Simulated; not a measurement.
## 1T-MnCl2 monolayer in a perpendicular field

Wanted: the out-of-plane response of the 1T-MnCl2 monolayer. A positive field points along +c.

Method: plane-wave DFT, PBE-D3(BJ), built-in PAW (set soft_1); PAW set soft_1.

## 1. Starting point

The cell holds 3 atoms: 2 Cl and 1 Mn. Cell: a = 3.720 Å, b = 3.720 Å, c = 34.959 Å, α = 90.0°, β = 90.0°, γ = 120.0°. Vacuum lies along c.

## 2. Relaxing the slab

The starting cell is a guess, so the in-plane lattice and the atoms are relaxed first, with the slab cut off from its images along the normal.

File input.yaml:

```yaml
crystal:
  lattice:
    - [3.72, 0.0, 0.0]
    - [-1.86, 3.2216145021, 0.0]
    - [0.0, 0.0, 34.9587345402]
  atoms:
    - { symbol: Cl, position: [0.6666666667, 0.3333333333, 0.471985048] }
    - { symbol: Mn, position: [0.0, 0.0, 0.5], spin: 4.0 }
    - { symbol: Cl, position: [0.3333333333, 0.6666666667, 0.528014952] }
  periodic: [true, true, false]
magnetization:
  spin_polarized: true
kpoints:
  mp_grid: { grid: [12, 12, 1] }
hamiltonian:
  xc: pbe
  dispersion: d3bj
  pseudopotentials: { kind: paw, paw: { folder: soft_1 } }
scf:
  occupations: { method: fermi_dirac, width: 0.05 }
  convergence: { dr2_threshold: 1.0e-09 }
relax:
  f_tol: 0.004
  max_steps: 90
  cell: {}
output:
  write_potential: true
  write_density: true
  volumetric_format: npy
```

Run with:

```console
> dft run input.yaml --threads 2 --pin off --max-ram 3072MiB --backend cpu --events-out ev --progress --plain --runs-dir out
```

Numbers of over 12 decimals in the logs are rounded to 6 here.

The log of the run:

```text
Warning: relax.cell: scf.convergence.dr2_threshold = 1e-9 eV is looser than the 2.09773586623e-10 eV advised for a relaxation that steers and ends on the stress (1e-10 eV for each atom of the cell: 3, times the square of relax.cell.stress_2d_tol = 0.05 N/m over 12.0 Å (the atoms' height at the walk's start and 5 Å past either face), 4.181e-2 GPa, over a crystal's default 0.05). What an SCF threshold leaves in a stress goes as its square root, and in the free energy as the threshold itself, and one threshold admits the most on a small cell: [figures from the program's tests cut] Set scf.convergence.dr2_threshold to 2.09773586623e-10 eV or tighter. [rest of the remark cut]
Engine: dft, aarch64-unknown-linux-gnu
Pseudopotentials: kind: paw
Pseudopotential: Cl, paw, valence charge 7, recommended cutoff 420 eV (normal), soft_1/Cl.paw
Pseudopotential: Mn, paw, valence charge 15, recommended cutoff 420 eV (normal), soft_1/Mn.paw
Functional definition: PBE
  parameter kappa = 0.804
  parameter beta = 0.066725
  exchange = pbe_x(kappa = kappa, mu = beta*pi^2/3)
  correlation = pbe_c(beta = beta)
Crystal: 3 atoms, lattice volume = 418.960 Å³
Basis set: ecut = 420 eV, 8229 PW (Γ), exchange–correlation on 50×50×480 points (8 copies of the dense FFT grid, shifted against one another)
Bands: 21, of which v1, the nominal top of the filled ones, is band 15 counted from 1 (14 counted from 0)
Symmetry: 12 space group operations
Space group: P-3m1 (ITA 164), of the structure as read, at distance tolerance 7.5e-5 Å
Magnetic group: BNS 164.85 (UNI 1315), of the structure as read, at distance tolerance 7.5e-5 Å
k-points: 19 of 144
Non-local potential: Cl, projectors of the file, l = 0: 2, l = 1: 2, l = 2: 1
Non-local potential: Mn, projectors of the file, l = 0: 3, l = 1: 2, l = 2: 3, l = 3: 1
PAW form: soft (Blöchl's): semilocal exchange-correlation on the pseudo side does not see the compensation charge
PAW one-centre angular grid: Cl, 110 points (default); XC on 64 Gauss nodes
PAW one-centre angular grid: Mn, 590 points (default); XC on 64 Gauss nodes
Initial density: superposition of atomic densities (neutral atoms: chi_scale 0, normalization atom)
Starting moments: Σ|m| = 4 μB on 1 of 3 sites
Initial wavefunctions: pseudopotential atomic-orbital guess
Functional: x = pbe(κ = 0.804, μ = 0.219515), c = pbe(β = 0.066725)
iter 1 solved again at ethr=3.07e-3 eV; its pass at ethr=3.10e-3 eV (dr2=8.90e-1 eV) is discarded
SCF iter   1: F=—  HF=-6059.583214 eV  |F-HF|=—  |Δ(HF+E_count)|=         —  Δρ=2.01e-2 (↑2.01e-2 ↓1.20e-2)  dr2=8.82e-1  dr2_m=8.45e-1  M=4.975 μB ∫|m|=4.976 μB  β_m=0.30  ethr=3.07e-3  ⟨swp⟩=1.0  Hψ=8929  notcnv=0
Mixer restart at iter 1: flushing history
preconditioner: auto → Resta (q_TF=auto, 1.748 Å⁻¹)  ε∞=1.6  [insulator: Δε(μ)=0.126 eV  Ē_g=10.860 eV  σ=0.050 eV  W_gap=0.55  n_scr=18 (ndim 8)  ℏωp=8.3 eV  f_vac=0.831  D(μ)=0.44/eV (n_scr^D=4)  ε∞_Penn≈1.6  vacuum switching on, ρ_ref=8.6e-3 e/Å³]
spin=Collinear: Resta preconditioning applied to the charge; magnetization (m = ρ↑ − ρ↓) channel mixes plain (no charge-response kernel on spin).
SCF iter   2: F=—  HF=-6059.894167 eV  |F-HF|=—  |Δ(HF+E_count)|=   3.11e-1  Δρ=1.29e-2 (↑1.29e-2 ↓8.51e-3)  dr2=2.74e-1  dr2_m=3.86e-1  M=4.997 μB ∫|m|=4.997 μB  β_m=0.55  ethr=3.04e-3  ⟨swp⟩=4.1  Hψ=1525  notcnv=0  defer=5
SCF iter   3: F=—  HF=-6060.366501 eV  |F-HF|=—  |Δ(HF+E_count)|=         —  Δρ=2.37e-3 (↑2.37e-3 ↓1.19e-3)  dr2=1.99e-2  dr2_m=8.92e-3  M=5.000 μB ∫|m|=5.001 μB  β_m=0.55  ethr=9.46e-4  ⟨swp⟩=5.6  Hψ=2334  notcnv=0  defer=14
SCF iter   4: F=—  HF=-6060.390418 eV  |F-HF|=—  |Δ(HF+E_count)|=   2.39e-2  Δρ=5.60e-4 (↑5.60e-4 ↓4.28e-4)  dr2=1.87e-3  dr2_m=2.17e-4  M=5.000 μB ∫|m|=5.001 μB  β_m=0.54  ethr=6.87e-5  ⟨swp⟩=4.2  Hψ=2280  notcnv=0  defer=23
SCF iter   5: F=—  HF=-6060.390008 eV  |F-HF|=—  |Δ(HF+E_count)|=   4.11e-4  Δρ=3.61e-4 (↑3.61e-4 ↓2.40e-4)  dr2=8.70e-4  dr2_m=1.73e-4  M=5.000 μB ∫|m|=5.001 μB  β_m=0.56  ethr=6.46e-6  ⟨swp⟩=2.8  Hψ=1734  notcnv=0  defer=21
SCF iter   6: F=—  HF=-6060.390557 eV  |F-HF|=—  |Δ(HF+E_count)|=   5.49e-4  Δρ=1.18e-4 (↑1.01e-4 ↓1.18e-4)  dr2=9.93e-5  dr2_m=2.60e-5  M=5.000 μB ∫|m|=5.001 μB  β_m=0.69  ethr=3.00e-6  ⟨swp⟩=3.3  Hψ=1562  notcnv=0  defer=22
SCF iter   7: F=—  HF=-6060.390686 eV  |F-HF|=—  |Δ(HF+E_count)|=   1.28e-4  Δρ=3.66e-5 (↑3.39e-5 ↓3.66e-5)  dr2=1.08e-5  dr2_m=2.63e-6  M=5.000 μB ∫|m|=5.001 μB  β_m=0.64  ethr=3.42e-7  ⟨swp⟩=3.1  Hψ=1573  notcnv=0  defer=22
SCF iter   8: F=—  HF=-6060.390696 eV  |F-HF|=—  |Δ(HF+E_count)|=   1.05e-5  Δρ=9.32e-6 (↑7.28e-6 ↓9.32e-6)  dr2=3.11e-7  dr2_m=2.04e-7  M=5.000 μB ∫|m|=5.001 μB  β_m=0.80  ethr=3.72e-8  ⟨swp⟩=3.2  Hψ=1575  notcnv=0  defer=23
SCF iter   9: F=—  HF=-6060.390697 eV  |F-HF|=—  |Δ(HF+E_count)|=   6.45e-7  Δρ=1.11e-6 (↑9.05e-7 ↓1.11e-6)  dr2=6.73e-9  dr2_m=2.29e-9  M=5.000 μB ∫|m|=5.001 μB  β_m=0.88  ethr=1.07e-9  ⟨swp⟩=3.6  Hψ=1877  notcnv=0  defer=23
SCF iter  10: F=—  HF=-6060.390697 eV  |F-HF|=—  |Δ(HF+E_count)|=   6.43e-9  Δρ=2.31e-7 (↑2.31e-7 ↓2.22e-7)  dr2=2.01e-10  dr2_m=1.65e-10  M=5.000 μB ∫|m|=5.001 μB  β_m=0.93  ethr=2.32e-11  ⟨swp⟩=3.5  Hψ=1739  notcnv=0  defer=23
SCF iter  11: F=-6060.390697 eV  HF=-6060.390697 eV  |F-HF|=4.18e-11  |Δ(HF+E_count)|=  7.99e-10  Δρ=3.34e-8 (↑2.17e-8 ↓3.34e-8)  dr2=5.10e-12  dr2_m=2.04e-12  M=5.000 μB ∫|m|=5.001 μB  ethr=1.00e-12  ⟨swp⟩=7.7  Hψ=5558  notcnv=0
WARN: dispersion: an atom stands within reach of a switch of its C6 between two reference coordination numbers of its element: through that C6 alone, e_disp changes by 0.025 eV or more while the distances to its neighbours run over a stretch of 0.05 Å that contains this geometry (sites counted from 0 in the run's list of atoms or, in a supercell that it derives, in that cell's: here a list of 3) — site 1 (Mn): coordination number 5.753 (about 5.58 to 5.93 with every neighbour 0.05 Å farther or nearer), switch near 5.763 between the references 1.641 (weight 0.66) and 9.885 (weight 0.34), e_disp changing by some 0.13 eV. [rest of the remark cut]
SCF 1 converged in 11 iterations: F = -6060.390697 eV  dr2 = 5.10e-12
  greatest PAW one-centre occupation: 1.001 electrons in one spin orbital (limit 2), on the Mn atom at site 1 (counted from 0), in its partial waves of l = 1
relax step   1: F+E_penalty+E_count = -6060.39069675 eV  Δ(F+E_penalty+E_count) = +0.000e0 eV  max|allowed force component| = 4.443e0 eV/Å  Δτ_max = 0.0000 Å  P = +19.039 N/m  Ω = 418.960 Å³  fix = [c, alpha, beta]  reactions: c +0.000 N/m  (11 SCF iters, accepted)
[...]
relax step   3: F+E_penalty+E_count = -6061.60759527 eV  Δ(F+E_penalty+E_count) = -2.371e-1 eV  max|allowed force component| = 2.370e-1 eV/Å  Δτ_max = 0.1940 Å  P = +0.618 N/m  Ω = 404.731 Å³  energy of the carried Pulay correction = +1.162e-3 eV  fix = [c, alpha, beta]  reactions: c +0.000 N/m  (10 SCF iters, accepted)
[...]
relax step   4: F+E_penalty+E_count = -6061.61493013 eV  Δ(F+E_penalty+E_count) = -7.335e-3 eV  max|allowed force component| = 3.731e-2 eV/Å  Δτ_max = 0.0369 Å  P = +0.352 N/m  Ω = 401.198 Å³  energy of the carried Pulay correction = +1.457e-3 eV  fix = [c, alpha, beta]  reactions: c +0.000 N/m  (9 SCF iters, accepted)
[...]
relax step   5: F+E_penalty+E_count = -6061.61540401 eV  Δ(F+E_penalty+E_count) = -4.739e-4 eV  max|allowed force component| = 2.241e-2 eV/Å  Δτ_max = 0.0001 Å  P = +0.257 N/m  Ω = 402.213 Å³  energy of the carried Pulay correction = +1.372e-3 eV  fix = [c, alpha, beta]  reactions: c +0.000 N/m  (7 SCF iters, accepted)
[...]
relax step   6: F+E_penalty+E_count = -6061.61583477 eV  Δ(F+E_penalty+E_count) = -4.308e-4 eV  max|allowed force component| = 9.597e-4 eV/Å  Δτ_max = 0.0035 Å  P = +0.005 N/m  Ω = 405.608 Å³  energy of the carried Pulay correction = +1.089e-3 eV  fix = [c, alpha, beta]  reactions: c +0.000 N/m  (8 SCF iters, accepted)
Initial wavefunctions: pseudopotential atomic-orbital guess (no wavefunctions were taken with the density)
iter 1 solved again at ethr=2.55e-6 eV; its pass at ethr=3.10e-3 eV (dr2=7.40e-4 eV) is discarded
SCF iter   1: F=—  HF=-6061.615132 eV  |F-HF|=—  |Δ(HF+E_count)|=         —  Δρ=1.24e-5 (↑1.02e-5 ↓1.24e-5)  dr2=6.50e-7  dr2_m=3.50e-8  M=5.000 μB ∫|m|=5.001 μB  β_m=0.65  ethr=2.55e-6  ⟨swp⟩=4.6  Hψ=10544  notcnv=0
eigensolver tolerance schedule: the retry pair's looser diagonalisation over-reported the residual by 1136.84 of it (diagonalisation noise at 14.62 of the residual, at the tolerance the schedule requests for it); recorded, not acted on — ethr = c·dr2/N_el stays at c = 1.0e-1
preconditioner: auto → Resta (q_TF=auto, 1.758 Å⁻¹)  ε∞=1.7  [insulator: Δε(μ)=1.710 eV  Ē_g=10.371 eV  σ=0.050 eV  W_gap=1.00  n_scr=18 (ndim 8)  ℏωp=8.4 eV  f_vac=0.816  D(μ)=0.00/eV (n_scr^D=0)  ε∞_Penn≈1.7  vacuum switching on, ρ_ref=7.8e-3 e/Å³]
spin=Collinear: Resta preconditioning applied to the charge; magnetization (m = ρ↑ − ρ↓) channel mixes plain (no charge-response kernel on spin).
SCF iter   2: F=—  HF=-6061.615181 eV  |F-HF|=—  |Δ(HF+E_count)|=   4.89e-5  Δρ=4.01e-6 (↑4.01e-6 ↓3.86e-6)  dr2=2.00e-7  dr2_m=2.31e-9  M=5.000 μB ∫|m|=5.001 μB  β_m=0.50  ethr=2.24e-9  ⟨swp⟩=4.4  Hψ=2227  notcnv=0
SCF iter   3: F=—  HF=-6061.615181 eV  |F-HF|=—  |Δ(HF+E_count)|=   2.24e-7  Δρ=2.20e-6 (↑2.20e-6 ↓1.91e-6)  dr2=1.18e-8  dr2_m=3.83e-9  M=5.000 μB ∫|m|=5.001 μB  β_m=0.58  ethr=6.89e-10  ⟨swp⟩=2.8  Hψ=1347  notcnv=0
SCF iter   4: F=—  HF=-6061.615181 eV  |F-HF|=—  |Δ(HF+E_count)|=   1.19e-7  Δρ=1.22e-6 (↑7.68e-7 ↓1.22e-6)  dr2=5.06e-9  dr2_m=2.06e-9  M=5.000 μB ∫|m|=5.001 μB  β_m=0.79  ethr=4.06e-11  ⟨swp⟩=2.7  Hψ=1498  notcnv=0
SCF iter   5: F=—  HF=-6061.615181 eV  |F-HF|=—  |Δ(HF+E_count)|=   4.69e-8  Δρ=1.18e-6 (↑1.18e-6 ↓4.54e-7)  dr2=2.71e-9  dr2_m=1.88e-9  M=5.000 μB ∫|m|=5.001 μB  β_m=0.72  ethr=1.75e-11  ⟨swp⟩=3.1  Hψ=1640  notcnv=0
SCF iter   6: F=—  HF=-6061.615181 eV  |F-HF|=—  |Δ(HF+E_count)|=   1.10e-9  Δρ=1.35e-7 (↑1.18e-7 ↓1.35e-7)  dr2=1.30e-10  dr2_m=1.32e-11  M=5.000 μB ∫|m|=5.001 μB  β_m=0.72  ethr=9.35e-12  ⟨swp⟩=2.3  Hψ=1420  notcnv=0
SCF iter   7: F=-6061.615181 eV  HF=-6061.615181 eV  |F-HF|=2.02e-10  |Δ(HF+E_count)|=  7.91e-11  Δρ=1.44e-7 (↑6.78e-8 ↓1.44e-7)  dr2=2.15e-10  dr2_m=6.49e-12  M=5.000 μB ∫|m|=5.001 μB  ethr=1.00e-12  ⟨swp⟩=11.8  Hψ=6115  notcnv=0
SCF 7 converged in 7 iterations: F = -6061.615181 eV  dr2 = 2.15e-10
relax step   7: F+E_penalty+E_count = -6061.61518146 eV  Δ(F+E_penalty+E_count) = +6.533e-4 eV  max|allowed force component| = 5.237e-4 eV/Å  Δτ_max = 0.0000 Å  P = -0.013 N/m  Ω = 405.608 Å³  fix = [c, alpha, beta]  reactions: c -0.000 N/m  stress off target by 1.30e-2 N/m on what of the cell is left free  SCF on the basis re-selected at this cell (its energy is not comparable with the rows above)  (7 SCF iters)
basis re-selected at this cell: Δ(F+E_penalty+E_count) = +6.533e-4 eV, ΔP = -0.018 N/m vs the last step (what re-selecting the basis moved, of the pressure what is left beyond the Pulay correction that the steps carried, after the strain that the cell walked since its last selection, with what the two solves' SCF thresholds leave and, on support functions, any second-order correction that the steps lacked; it is no m [...]
WARN: The output density's exchange-correlation potential varies sharply where the density is thin. Do not read a vacuum level from v_tot or v_xc, or from such a field of the output density. On a cell that repeats whose density bears no net charge and no dipole along the vacuum's axis use v_es (v_loc + v_h of the components); under efield.dipole_correction with no amplitude use v_es + v_field, which holds any externa [...]
SCF converged after 7 iterations
Magnetization: 5.0000 μB (17.0000 up, 12.0000 down)
Absolute magnetization: 5.0005 μB (∫|ρ↑−ρ↓|, with the PAW one-centre terms)
Spin contamination: 0.0060 ħ² per cell (⟨S²⟩ above its minimum at these occupations)
Per-site moments (μB) at R_I (Å): [(0.118673, 1.045604), (4.370874, 1.045604), (0.118673, 1.045604)]
Free energy (F): -6061.615181 eV
Harris-Foulkes:  -6061.615181 eV  (|F-HF|=2.02e-10)
Internal energy: -6061.615181 eV  (E = F + TS)
E sigma→0 (E₀):  -6061.615181 eV
Fermi energy:    -5.416450 eV
--- Per-component energies (eV) ---
  E_band       = -730.314963
  E_kinetic    = 617.612447
  E_local      = -52288.823212  (includes V_loc(G=0)·N_el)
  E_nonlocal   = 532.599249
  E_hartree    = 25571.155408
  E_xc         = -320.929256
  E_vxc        = -368.217756  (∫ρ·V_xc dr)
  E_paw        = -2652.506033  (= ΣΔE_a)
  E_vpaw       = -365.798248  (= ΣTr[D̂ρ^β])
  E_aug_tail   = 0.000318  (compensation charges beyond the density's cutoff)
  E_ewald      = 22479.830973
  E_disp       = -0.555076  (pairwise vdW)
  E_smearing   = -0.000000  (= −TS)
  E_closure    = 0.000000  (closes the sum)
  Σ components = -6061.615181   (vs F -6061.615181, Δ=0.00e0)
--- Forces (eV/Å), atoms counted from 1 ---
  atom   1  Cl    -0.00000000     0.00000000     0.00052374
  atom   2  Mn     0.00000000    -0.00000000     0.00000000
  atom   3  Cl     0.00000000    -0.00000000    -0.00052374
  max |Σ_I F_I| component: 4.21e-30 eV/Å
--- 2D stress c σ (N/m, compression-positive) ---
       -0.012955      -0.000000      -0.000000
        0.000000      -0.012955      -0.000000
       -0.000000      -0.000000      -0.000000
  P = ½ c Tr σ = -0.0130 N/m
--- Band table (eV; the first three rows and the last of 38) ---
  k-point 0 ↑: bands = [... 11 lower, -8.3895, -8.3604, -8.3604, -7.9237, -6.2771, -6.2771, -2.5382, -1.1423, ... 2 higher]
  k-point 1 ↑: bands = [... 11 lower, -8.6366, -8.2402, -8.1135, -7.8139, -6.4164, -6.3072, -2.3063, -0.8759, ... 2 higher]
  k-point 2 ↑: bands = [... 11 lower, -8.5678, -8.2380, -7.9408, -7.7151, -6.6691, -6.3682, -1.7443, -0.3684, ... 2 higher]
  k-point 18 ↓: bands = [... 11 lower, -9.0513, -3.9579, -3.7811, -3.7811, -3.0906, -3.0906, 0.6489, 1.8781, ... 2 higher]
  the weakly bound empty levels are not read free of the cell's end (no_gap_told)
--- Relaxed structure (6 steps of the walk, 6 accepted, 1 SCFs on fresh bases) ---
  F+E_penalty+E_count = -6061.61518146 eV   max|allowed force component| = 5.237e-4 eV/Å   (the final SCF, on the basis selected at the relaxed cell)
  cell:  # Å, volume = 405.6076 Å³
    - [3.660243, 0.0, 0]
    - [-1.830121, 3.169863, 0]
    - [0, 0, 34.9587345402]
  atoms:
    - { symbol: Cl, position: [0.666667, 0.333333, 0.459959] }
    - { symbol: Mn, position: [0, 0, 0.5] }
    - { symbol: Cl, position: [0.333333, 0.666667, 0.540041] }
```

Run time: 84 s. Hardware: 2 threads of Arm Neoverse V1, shared host; peak memory 0.75 GiB; 2.7 min of CPU time.

Relaxation path:

```csv
step,energy less that of the first step (eV),largest force component (eV/Å),volume (Å³)
1,0.0000,4.4426,418.96
2,-0.9798,1.2585,428.53
3,-1.2169,0.2370,404.73
4,-1.2242,0.0373,401.20
5,-1.2247,0.0224,402.21
6,-1.2251,0.0010,405.61
7*,-1.2245,0.0005,405.61
```

Relaxation steps marked * repeat the geometry before them on a plane-wave basis chosen anew for their cell, so energy and pressure can jump there.

The run keeps the 12 symmetry operations that it works with, so distortions that break them were not tested.

| cell as run | before | after | change |
| --- | --- | --- | --- |
| a (Å) | 3.720 | 3.660 | -1.6 % |
| b (Å) | 3.720 | 3.660 | -1.6 % |

The atoms that moved most (Å, along periodic axes as changes of fractional coordinates times the final cell, across vacuum about the mean position):

```csv
atom,dx,dy,dz,length
Cl3,0.000,0.000,0.420,0.420
Cl1,0.000,0.000,-0.420,0.420
```

Final coordinates:

```xyz
3
Lattice="3.6602 0.0000 0.0000 -1.8301 3.1699 0.0000 0.0000 0.0000 34.9587" Properties=species:S:1:pos:R:3
Cl    1.8301    1.0566   16.0796
Mn    0.0000    0.0000   17.4794
Cl    0.0000    2.1132   18.8792
```

This step gave:

```
total moment : 5.000 μB
site moments : 0.1187, 4.371, 0.1187 μB
```

Site moment by atom:

```
atom  site moment (μB)
 Cl1              0.12
 Mn2              4.37
 Cl3              0.12
```

The lattice constant a goes from 3.720 to 3.660 Å.

(Part 1 of 2 ends here.)

[Logs are printed without paths, hosts, clocks, repeated set-up lines and the standing remarks that a program may print on its own settings, such as how far it seeks lower states.]

[Hosts, paths, dates, database ids (printed as entryN), source tags and the programs' standing remarks are cut or masked in the printed files.]

[Maps of the electrostatic potential energy from the program leave out the sawtooth potential of an applied field or a dipole correction, so their vacuum need not be flat; planar profiles and work functions include it.]
